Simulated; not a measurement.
# How many bands does the GW gap of K3SI (antiperovskite) (Pm-3m) need?

Aim: see how the G0W0 gap of K3SI (antiperovskite) (Pm-3m) on PBE moves with empty bands and screening cutoff, and what each rung costs.

Program: an electronic-structure code. Level of theory: G0W0 on PBE, plane waves, PAW. Results are calculated unless marked as measured.

The structure was built from a prototype and need not be the compound's stable phase.

### Step 1. Starting point

It takes space group Pm-3m (No. 221, cubic). Conventional cell: a = 6.034 Å, b = 6.034 Å, c = 6.034 Å, α = 90.00°, β = 90.00°, γ = 90.00°. I has 12 K at 4.27 Å nearest. S has 6 K at 3.02 Å nearest. Nearest to K lie 2 S at 3.02 Å and 8 K at 4.27 Å and 4 I at 4.27 Å. It derives from I1K3S1. Farther neighbours and most contacts between anions are not listed.

The structure was relaxed with PBE. The structure type comes from a generator and need not be one that this composition takes. The runs that relaxed it are not among those shown. Spin-orbit coupling is left out unless a step names it. The default PAW set here is soft_2. Its files were made with PBE.

### Step 2. 107 empty bands, screening to 36 eV

Now the one-shot GW correction: screening in the RPA, then the self-energy of the levels asked for.

Input file input.yaml:

```yaml
crystal:
  lattice:
    - [6.0335581096, 0.0, 0.0]
    - [0.0, 6.0335581096, 0.0]
    - [0.0, 0.0, 6.0335581096]
  atoms:
    - { symbol: I, position: [0.0, 0.0, 0.0] }
    - { symbol: S, position: [0.5, 0.5, 0.5] }
    - { symbol: K, position: [0.5, 0.5, 0.0] }
    - { symbol: K, position: [0.5, 0.0, 0.5] }
    - { symbol: K, position: [0.0, 0.5, 0.5] }
kpoints:
  mp_grid: { grid: [2, 2, 2] }
hamiltonian:
  xc: pbe
scf:
  occupations: { method: fixed }
gw:
  n_empty_bands: 107
  ecut_chi: 36
  qp_bands: [v2, c2]
  qp_kpoints: band_edges
  screening: { model: contour_deformation }
```

On the command line:

```sh
dft run input.yaml --threads 4 --pin off --max-ram 17510MiB --backend cpu --events-out ev --progress --plain --runs-dir out
```

Numbers of over 12 decimals in the logs are rounded to 6 here.

The log of the run:

```text
Engine: dft, aarch64-unknown-linux-gnu
Pseudopotentials: kind: paw
Pseudopotential: I, paw, valence charge 17, recommended cutoff 420 eV (normal), I.paw
Pseudopotential: S, paw, valence charge 6, recommended cutoff 420 eV (normal), S.paw
Pseudopotential: K, paw, valence charge 9, recommended cutoff 420 eV (normal), K.paw
Functional definition: PBE
  parameter kappa = 0.804
  parameter beta = 0.066725
  exchange = pbe_x(kappa = kappa, mu = beta*pi^2/3)
  correlation = pbe_c(beta = beta)
Crystal: 5 atoms, lattice volume = 219.645 Å³
Basis set: ecut = 420 eV, 4337 PW (Γ)
Bands: 30, of which v1, the nominal top of the filled ones, is band 25 counted from 1 (24 counted from 0)
Symmetry: 48 space group operations
Space group: Pm-3m (ITA 221), of the structure as read, at distance tolerance 6.0e-5 Å
k-points: 4 of 8
Non-local potential: I, projectors of the file, l = 0: 2, l = 1: 2, l = 2: 2, l = 3: 2
Non-local potential: S, projectors of the file, l = 0: 2, l = 1: 2, l = 2: 2
Non-local potential: K, projectors of the file, l = 0: 3, l = 1: 2, l = 2: 2
PAW form: soft (Blöchl's): semilocal exchange-correlation on the pseudo side does not see the compensation charge
PAW one-centre angular grid: I, 590 points (default); XC on 64 Gauss nodes
PAW one-centre angular grid: S, 110 points (default); XC on 64 Gauss nodes
PAW one-centre angular grid: K, 110 points (default); XC on 64 Gauss nodes
Initial density: superposition of atomic densities (neutral atoms: chi_scale 0, normalization atom), corrected by the library's trained network
Initial wavefunctions: pseudopotential atomic-orbital guess
Functional: x = pbe(κ = 0.804, μ = 0.219515), c = pbe(β = 0.066725)
SCF iter   1: F=—  HF=-13034.165682 eV  |F-HF|=—  |Δ(HF+E_count)|=         —  Δρ=1.17e-3  dr2=6.38e-3  ethr=1.77e-3  ⟨swp⟩=5.8  Hψ=457  notcnv=0  defer=9
preconditioner: auto → Resta (q_TF=auto, 2.132 Å⁻¹)  ε∞=2.3  [insulator: Δε(μ)=1.719 eV  Ē_g=12.978 eV  n_scr=32 (ndim 8)  ℏωp=14.6 eV  f_vac=0.161  ε∞_Penn≈2.3]
SCF iter   2: F=—  HF=-13034.164436 eV  |F-HF|=—  |Δ(HF+E_count)|=   1.25e-3  Δρ=4.12e-4  dr2=6.25e-4  ethr=1.28e-5  ⟨swp⟩=3.5  Hψ=254  notcnv=0  defer=10
SCF iter   3: F=—  HF=-13034.164428 eV  |F-HF|=—  |Δ(HF+E_count)|=   7.70e-6  Δρ=1.19e-4  dr2=4.09e-5  ethr=1.25e-6  ⟨swp⟩=2.0  Hψ=156  notcnv=0  defer=10
SCF iter   4: F=—  HF=-13034.164457 eV  |F-HF|=—  |Δ(HF+E_count)|=   2.84e-5  Δρ=4.23e-5  dr2=3.81e-6  ethr=8.18e-8  ⟨swp⟩=2.8  Hψ=214  notcnv=0  defer=10
SCF iter   5: F=—  HF=-13034.164464 eV  |F-HF|=—  |Δ(HF+E_count)|=   7.21e-6  Δρ=1.13e-5  dr2=3.23e-7  ethr=7.62e-9  ⟨swp⟩=2.0  Hψ=148  notcnv=0  defer=11
SCF iter   6: F=-13034.164464 eV  HF=-13034.164464 eV  |F-HF|=1.44e-8  |Δ(HF+E_count)|=   5.70e-7  Δρ=1.65e-6  dr2=6.74e-9  ethr=2.00e-10  ⟨swp⟩=10.8  Hψ=602  notcnv=0
SCF 1 converged in 6 iterations: F = -13034.164464 eV  dr2 = 6.74e-9
  greatest PAW one-centre occupation: 0.999 electrons in one spin orbital (limit 2), on the I atom at site 0 (counted from 0), in its partial waves of l = 2
NSCF: frozen V_eff on 4 k-points
G₀W₀ screening: q 1/4
[... further progress lines ...]
SCF converged after 6 iterations
Free energy (F): -13034.164464 eV
Harris-Foulkes:  -13034.164464 eV  (|F-HF|=1.44e-8)
Internal energy: -13034.164464 eV  (E = F + TS)
E sigma→0 (E₀):  -13034.164464 eV
Fermi energy:    2.424135 eV
--- Per-component energies (eV) ---
  E_band       = -795.170132
  E_kinetic    = 1058.494356
  E_local      = -4477.345878  (includes V_loc(G=0)·N_el)
  E_nonlocal   = -24.038797
  E_hartree    = 1934.446735
  E_xc         = -631.553856
  E_vxc        = -711.752752  (∫ρ·V_xc dr)
  E_paw        = -7762.811622  (= ΣΔE_a)
  E_vpaw       = -509.420834  (= ΣTr[D̂ρ^β])
  E_aug_tail   = -0.000012  (compensation charges beyond the density's cutoff)
  E_ewald      = -3131.355390
  E_smearing   = -0.000000  (= −TS)
  E_closure    = 0.000000  (closes the sum)
  Σ components = -13034.164464   (vs F -13034.164464, Δ=0.00e0)
--- Band table (eV) ---
  k-point 0: bands = [... 21 lower, 0.5919, 2.4241, 2.4241, 2.4241, 4.1272, 5.8899, 5.8899, 6.9951, ... 1 higher]
  k-point 1: bands = [... 21 lower, 0.5933, 1.7146, 2.3230, 2.3230, 5.4647, 6.2292, 6.5628, 7.5316, ... 1 higher]
  k-point 2: bands = [... 21 lower, 0.5885, 1.8081, 1.8081, 2.2759, 6.0364, 6.1848, 7.2579, 7.2579, ... 1 higher]
  k-point 3: bands = [... 21 lower, 0.4494, 1.6324, 1.6324, 1.6324, 6.6581, 6.6581, 6.6581, 7.1435, ... 1 higher]
--- G₀W₀: contour deformation, 6 samples at zero and on the imaginary axis and 1 off it, 8 q-points, 107 empty bands' worth ---
  eigenvalues of the whole cell's RPA ε∞ on this k-mesh (on a slab, of 1 + 4πα/V) = 3.1631, 3.1631, 3.1631; static W/v taken at q = 0 is 0.316147
  bands read: the sum over 132 bands ends inside a degenerate multiplet in 1 slot, whose members it reads at an even weight; the widest, k=0: bands 132 to 134 (counted from 1) at 1/3 each
  gw.qp_kpoints: band_edges: 4 of 4 stored k-points solved, in 1 pass; an edge of the gap read off the rows below is read off those points alone
    ik  band        ε_KS         Σx   Σc(E_QP)       V_xc       Z   E_QP_lin       E_QP  E_QP is
     0    24      2.4241   -17.4635     2.6875   -14.0385  0.7302     1.6564     1.6866  root
     0    25      2.4241   -17.4635     2.6875   -14.0385  0.7302     1.6564     1.6866  root
     0    26      4.1272    -3.2877    -2.8651    -6.5838  0.7985     4.5657     4.5581  root
     0    27      5.8899    -2.4974    -2.9168    -5.9896  0.7954     6.4808     6.4653  root
     1    24      2.3230   -17.1699     2.6814   -13.7283  0.7290     1.5299     1.5629  root
     1    25      2.3230   -17.1699     2.6814   -13.7283  0.7290     1.5299     1.5629  root
     1    26      5.4647    -3.8870    -2.8581    -7.3304  0.7851     6.0633     6.0500  root
     1    27      6.2292    -4.8250    -3.0412    -8.5725  0.7815     6.9619     6.9355  root
     2    24      1.8081   -16.6148     2.6812   -13.1678  0.7215     1.0057     1.0422  root
     2    25      2.2759   -17.0750     2.6765   -13.6358  0.7285     1.4797     1.5132  root
     2    26      6.0364    -3.2582    -2.9009    -6.6476  0.7899     6.5359     6.5248  root
     2    27      6.1848    -3.1959    -3.0262    -6.7745  0.7909     6.7513     6.7372  root
     3    24      1.6324   -16.0188     2.6895   -12.5185  0.7174     0.7766     0.8216  root
     3    25      1.6324   -16.0188     2.6895   -12.5185  0.7174     0.7766     0.8216  root
     3    26      6.6581    -3.9092    -3.0546    -7.7658  0.7818     7.4964     7.4602  root
     3    27      6.6581    -3.9092    -3.0546    -7.7658  0.7818     7.4964     7.4602  root
```

It took 3.8 s on 4 threads of Arm Neoverse V2, shared host; peak memory 0.64 GiB.

Reading the cycles: dr2 is the Hartree energy of the density residual (eV), the measure of convergence; HF is the Harris–Foulkes estimate of the energy, which meets the free energy F at convergence.

Numbers from this step:

* bands summed: 132
* RPA ε∞ on this mesh (eigenvalues): 3.163, 3.163, 3.163
* plane waves in the screening matrix: 93
* q-points in the mesh: 8
* G0W0 gap on the mesh: 2.871 eV
* k of the valence top: 0, 0, 0
* k of the conduction bottom: 0, 0, 0
* starting gap on the mesh: 1.703 eV
* Z at the valence top: 0.7302
* Z at the conduction bottom: 0.7985
* least direct G0W0 gap on the computed points: 2.871 eV

The gap on the mesh goes from 1.70 eV to 2.87 eV, a correction of +1.17 eV. Between the two edge states, bare exchange in place of the xc potential would open the gap by 6.72 eV, and correlation takes back 5.55 eV.

### Step 3. 304 empty bands, screening to 72 eV

Another rung: the empty bands reach about as high as the screening cutoff, so the two stay in balance.

Changes to input.yaml since step 2:

```diff
@@ -18,4 +18,4 @@
 gw:
-  n_empty_bands: 107
-  ecut_chi: 36
+  n_empty_bands: 304
+  ecut_chi: 72
   qp_bands: [v2, c2]
```

The log of the run:

```text
[...]
Crystal: 5 atoms, lattice volume = 219.645 Å³
Basis set: ecut = 420 eV, 4337 PW (Γ)
Bands: 30, of which v1, the nominal top of the filled ones, is band 25 counted from 1 (24 counted from 0)
[... 1 set-up line left out ...]
[...]
k-points: 4 of 8
[...]
SCF iter   1: F=—  HF=-13034.165682 eV  |F-HF|=—  |Δ(HF+E_count)|=         —  Δρ=1.17e-3  dr2=6.38e-3  ethr=1.77e-3  ⟨swp⟩=5.8  Hψ=457  notcnv=0  defer=9
[...]
SCF iter   6: F=-13034.164464 eV  HF=-13034.164464 eV  |F-HF|=1.44e-8  |Δ(HF+E_count)|=   5.70e-7  Δρ=1.65e-6  dr2=6.74e-9  ethr=2.00e-10  ⟨swp⟩=10.8  Hψ=602  notcnv=0
SCF 1 converged in 6 iterations: F = -13034.164464 eV  dr2 = 6.74e-9
[...]
NSCF: frozen V_eff on 4 k-points
G₀W₀ screening: q 1/4
[... further progress lines ...]
SCF converged after 6 iterations
Free energy (F): -13034.164464 eV
[...]
Internal energy: -13034.164464 eV  (E = F + TS)
E sigma→0 (E₀):  -13034.164464 eV
Fermi energy:    2.424135 eV
[...]
--- Band table (eV) ---
  k-point 0: bands = [... 21 lower, 0.5919, 2.4241, 2.4241, 2.4241, 4.1272, 5.8899, 5.8899, 6.9951, ... 1 higher]
  k-point 1: bands = [... 21 lower, 0.5933, 1.7146, 2.3230, 2.3230, 5.4647, 6.2292, 6.5628, 7.5316, ... 1 higher]
  k-point 2: bands = [... 21 lower, 0.5885, 1.8081, 1.8081, 2.2759, 6.0364, 6.1848, 7.2579, 7.2579, ... 1 higher]
  k-point 3: bands = [... 21 lower, 0.4494, 1.6324, 1.6324, 1.6324, 6.6581, 6.6581, 6.6581, 7.1435, ... 1 higher]
[...]
0    24      2.4241   -17.4635     2.4391   -14.0385  0.7216     1.3749     1.4382  root
     0    25      2.4241   -17.4635     2.4391   -14.0385  0.7216     1.3749     1.4382  root
     0    26      4.1272    -3.2877    -2.9296    -6.5838  0.7979     4.4989     4.4936  root
     0    27      5.8899    -2.4974    -3.0092    -5.9896  0.7946     6.3832     6.3729  root
     1    24      2.3230   -17.1699     2.4448   -13.7283  0.7207     1.2598     1.3263  root
     1    25      2.3230   -17.1699     2.4448   -13.7283  0.7207     1.2598     1.3263  root
     1    26      5.4647    -3.8870    -2.9653    -7.3304  0.7838     5.9510     5.9428  root
     1    27      6.2292    -4.8250    -3.1892    -8.5725  0.7798     6.8024     6.7876  root
[...]
3    24      1.6324   -16.0188     2.4885   -12.5185  0.7099     0.5392     0.6206  root
     3    25      1.6324   -16.0188     2.4885   -12.5185  0.7099     0.5392     0.6206  root
     3    26      6.6581    -3.9092    -3.1881    -7.7658  0.7801     7.3493     7.3266  root
     3    27      6.6581    -3.9092    -3.1881    -7.7658  0.7801     7.3493     7.3266  root
```

Run time: 13 s. Hardware: 4 threads; peak memory 1.4 GiB; 51 s of CPU time.

Numbers from this step:

| Item | Value |
| --- | --- |
| bands summed | 329 |
| RPA ε∞ on this mesh (eigenvalues) | 3.125, 3.125, 3.125 |
| plane waves in the screening matrix | 305 |
| q-points in the mesh | 8 |
| G0W0 gap on the mesh | 3.055 eV |
| k of the valence top | 0, 0, 0 |
| k of the conduction bottom | 0, 0, 0 |
| starting gap on the mesh | 1.703 eV |
| Z at the valence top | 0.7216 |
| Z at the conduction bottom | 0.7979 |
| least direct G0W0 gap on the computed points | 3.055 eV |

Against the run with 2×2×2 mesh, 107 empty bands, screening to 36 eV, the gap moves by +0.18 eV.

### Step 4. 655 empty bands, screening to 120 eV

Changes to input.yaml since step 3:

```diff
@@ -18,4 +18,4 @@
 gw:
-  n_empty_bands: 304
-  ecut_chi: 72
+  n_empty_bands: 655
+  ecut_chi: 120.0
   qp_bands: [v2, c2]
```

The log of the run:

```text
[...]
Crystal: 5 atoms, lattice volume = 219.645 Å³
Basis set: ecut = 420 eV, 4337 PW (Γ)
Bands: 30, of which v1, the nominal top of the filled ones, is band 25 counted from 1 (24 counted from 0)
[... 1 set-up line left out ...]
[...]
k-points: 4 of 8
[...]
2    27      6.1848    -3.1959    -3.1570    -6.7745  0.7894     6.6140     6.6063  root
     3    24      1.6324   -16.0188     2.3560   -12.5185  0.7076     0.3751     0.4881  root ?
     3    25      1.6324   -16.0188     2.3560   -12.5185  0.7076     0.3751     0.4881  root ?
     3    26      6.6581    -3.9092    -3.2558    -7.7658  0.7793     7.2762     7.2589  root
     3    27      6.6581    -3.9092    -3.2558    -7.7658  0.7793     7.2762     7.2589  root
[key lines of the parts left out:]
SCF converged after 6 iterations
Free energy (F): -13034.164464 eV
Fermi energy:    2.424135 eV
```

Wall time 59 s (4 threads); peak memory 3.4 GiB.

Numbers from this step:

```
bands summed                                 : 680
RPA ε∞ on this mesh (eigenvalues)            : 3.122, 3.122, 3.122
plane waves in the screening matrix          : 691
G0W0 gap on the mesh                         : 3.173 eV
k of the valence top                         : 0, 0, 0
k of the conduction bottom                   : 0, 0, 0
starting gap on the mesh                     : 1.703 eV
least direct G0W0 gap on the computed points : 3.173 eV
```

Against the run with 2×2×2 mesh, 304 empty bands, screening to 72 eV, the gap moves by +0.12 eV.

### Step 5. Changing the frequency model: 2×2×2 mesh, 655 empty bands, screening to 120 eV, plasmon pole

A plasmon pole stands in for the full frequency dependence of the screening; this run shows what that costs in accuracy.

Changes to input.yaml since step 4:

```diff
@@ -22,2 +22,2 @@
   qp_kpoints: band_edges
-  screening: { model: contour_deformation }
+  screening: { model: godby_needs }
```

The log of the run:

```text
[...]
Crystal: 5 atoms, lattice volume = 219.645 Å³
Basis set: ecut = 420 eV, 4337 PW (Γ)
Bands: 30, of which v1, the nominal top of the filled ones, is band 25 counted from 1 (24 counted from 0)
[... 1 set-up line left out ...]
[...]
k-points: 4 of 8
[...]
1    27      6.2292    -4.8250    -3.2194    -8.5725  0.8257     6.7600     6.7573  root
[...]
3    24      1.6324   -16.0188     2.1992   -12.5185  0.7658     0.3080     0.3313  root
     3    25      1.6324   -16.0188     2.1992   -12.5185  0.7658     0.3080     0.3313  root
     3    26      6.6581    -3.9092    -3.1855    -7.7658  0.8265     7.3334     7.3292  root
     3    27      6.6581    -3.9092    -3.1855    -7.7658  0.8265     7.3334     7.3292  root
[key lines of the parts left out:]
SCF converged after 6 iterations
Free energy (F): -13034.164464 eV
Fermi energy:    2.424135 eV
```

The job ended after 71 s (4 threads; peak memory 3.4 GiB).

Numbers from this step:

```
bands summed                                 : 680
plasmon-pole fit frequency                   : 17.72 eV
RPA ε∞ on this mesh (eigenvalues)            : 3.122, 3.122, 3.122
plane waves in the screening matrix          : 691
G0W0 gap on the mesh                         : 3.290 eV
k of the valence top                         : 0, 0, 0
k of the conduction bottom                   : 0, 0, 0
starting gap on the mesh                     : 1.703 eV
least direct G0W0 gap on the computed points : 3.290 eV
```

Against the run with 2×2×2 mesh, 655 empty bands, screening to 120 eV, the gap moves by +0.12 eV.

### Step 6. Changing the files and raising the bands: 2×2×2 mesh, 971 empty bands, screening to 156 eV, hard PAW files

Other atomic data (hard PAW) test the pseudisation: the cutoff goes from 420 to 520 eV, with the same valence electrons. Bands and screening cutoff change too, so the step is no clean test of the files.

input.yaml, the sections that differ from step 5:

```yaml
hamiltonian:
  xc: pbe
  pseudopotentials: { kind: paw, source: dft }
gw:
  n_empty_bands: 971
  ecut_chi: 156.0
  qp_bands: [v2, c2]
  qp_kpoints: band_edges
  screening: { model: contour_deformation }
# crystal, kpoints, scf: as in step 5
```

The log of the run:

```text
[...]
Crystal: 5 atoms, lattice volume = 219.645 Å³
Basis set: ecut = 520 eV, 5887 PW (Γ)
Bands: 30, of which v1, the nominal top of the filled ones, is band 25 counted from 1 (24 counted from 0)
[... 1 set-up line left out ...]
[...]
k-points: 4 of 8
[...]
2    27      6.1845    -3.1949    -3.1826    -6.7729  0.7892     6.5865     6.5799  root
     3    24      1.6319   -16.0195     2.3027   -12.5193  0.7070     0.3042     0.4344  root ?
     3    25      1.6319   -16.0195     2.3027   -12.5193  0.7070     0.3042     0.4344  root ?
     3    26      6.6581    -3.9084    -3.2982    -7.7648  0.7789     7.2309     7.2163  root
     3    27      6.6581    -3.9084    -3.2982    -7.7648  0.7789     7.2309     7.2163  root
[key lines of the parts left out:]
SCF converged after 10 iterations
Free energy (F): -13036.143629 eV
Fermi energy:    2.423365 eV
```

Run time: 2.6 min. Hardware: 4 threads; peak memory 6.8 GiB; 10 min of CPU time.

This step gave:

- bands summed: 996
- RPA ε∞ on this mesh (eigenvalues): 3.122, 3.122, 3.122
- plane waves in the screening matrix: 949
- G0W0 gap on the mesh: 3.210 eV
- k of the valence top: 0, 0, 0
- k of the conduction bottom: 0, 0, 0
- starting gap on the mesh: 1.703 eV
- least direct G0W0 gap on the computed points: 3.210 eV

Against the run with 2×2×2 mesh, 655 empty bands, screening to 120 eV, the gap moves by +0.04 eV.

### Step 7. The runs together

Times are wall times on 4 threads of Arm Neoverse V2, shared host, good to a factor of about two.

```
 mesh        files            frequency  bands summed  cutoff (eV)  start (eV)  G0W0 (eV)     time  host memory (GiB)
2×2×2  default PAW  contour deformation           132           36       1.703      2.871    3.8 s               0.64
2×2×2  default PAW  contour deformation           329           72       1.703      3.055     13 s                1.4
2×2×2  default PAW  contour deformation           680          120       1.703      3.173     59 s                3.4
2×2×2  default PAW         plasmon pole           680          120       1.703      3.290     71 s                3.4
2×2×2     hard PAW  contour deformation           996          156       1.703      3.210  2.6 min                6.8
```

How the two edges are built up, in eV (the quasiparticle level is the starting level plus Σx plus Σc less Vxc):

| run | edge | start | Σx | Σc | Vxc | Z | QP |
| --- | --- | --- | --- | --- | --- | --- | --- |
| 132 bands | valence top | 2.42 | -17.46 | 2.69 | -14.04 | 0.73 | 1.69 |
| 132 bands | conduction bottom | 4.13 | -3.29 | -2.87 | -6.58 | 0.80 | 4.56 |
| 329 bands | valence top | 2.42 | -17.46 | 2.44 | -14.04 | 0.72 | 1.44 |
| 329 bands | conduction bottom | 4.13 | -3.29 | -2.93 | -6.58 | 0.80 | 4.49 |
| 680 bands | valence top | 2.42 | -17.46 | 2.27 | -14.04 | 0.72 | 1.27 |
| 680 bands | conduction bottom | 4.13 | -3.29 | -2.98 | -6.58 | 0.80 | 4.45 |

### Step 8. Outcome

* 132 bands, 36 eV: 2.871 eV
* 329 bands, 72 eV: 3.055 eV
* 680 bands, 120 eV: 3.173 eV
* mesh and start: 2×2×2, PBE

What this shows: From 132 to 680 bands the gap moves by +0.30 eV while the time grows 16-fold. Σc changes by −0.41 eV at the valence top and −0.11 eV at the conduction bottom, so the valence edge carries most of the change. The plasmon-pole model gives +0.12 eV against contour deformation, 8 % of the correction, and saved no time in this program. With hard PAW files and 996 bands the gap is 3.21 eV. The 2×2×2 mesh is coarse for this cell (its supercell is 12 Å along the shortest edge). The RPA ε∞ on it, from the PBE start, is 3.12; such meshes misread the long-range screening, most where the gap is narrow. The many-body steps are scalar-relativistic: spin-orbit coupling is not in them. The program marks a band-edge row as in doubt, so the gap is less sure than its digits.

[Paths, hosts, dates, memory and timing lines, banners, echoed tables and standing remarks are left out of the program output.]

[Logs are printed without paths, hosts, clocks, repeated set-up lines and the standing remarks that a program may print on its own settings, such as how far it seeks lower states.]

[Runs of the session that timed out or met a known fault of the program may be left out.]

[Cells called generated may have been cut or substituted from an entry of the Crystallography Open Database or the Materials Project.]

[Hosts, paths, dates, database ids (printed as entryN), source tags and the programs' standing remarks are cut or masked in the printed files.]
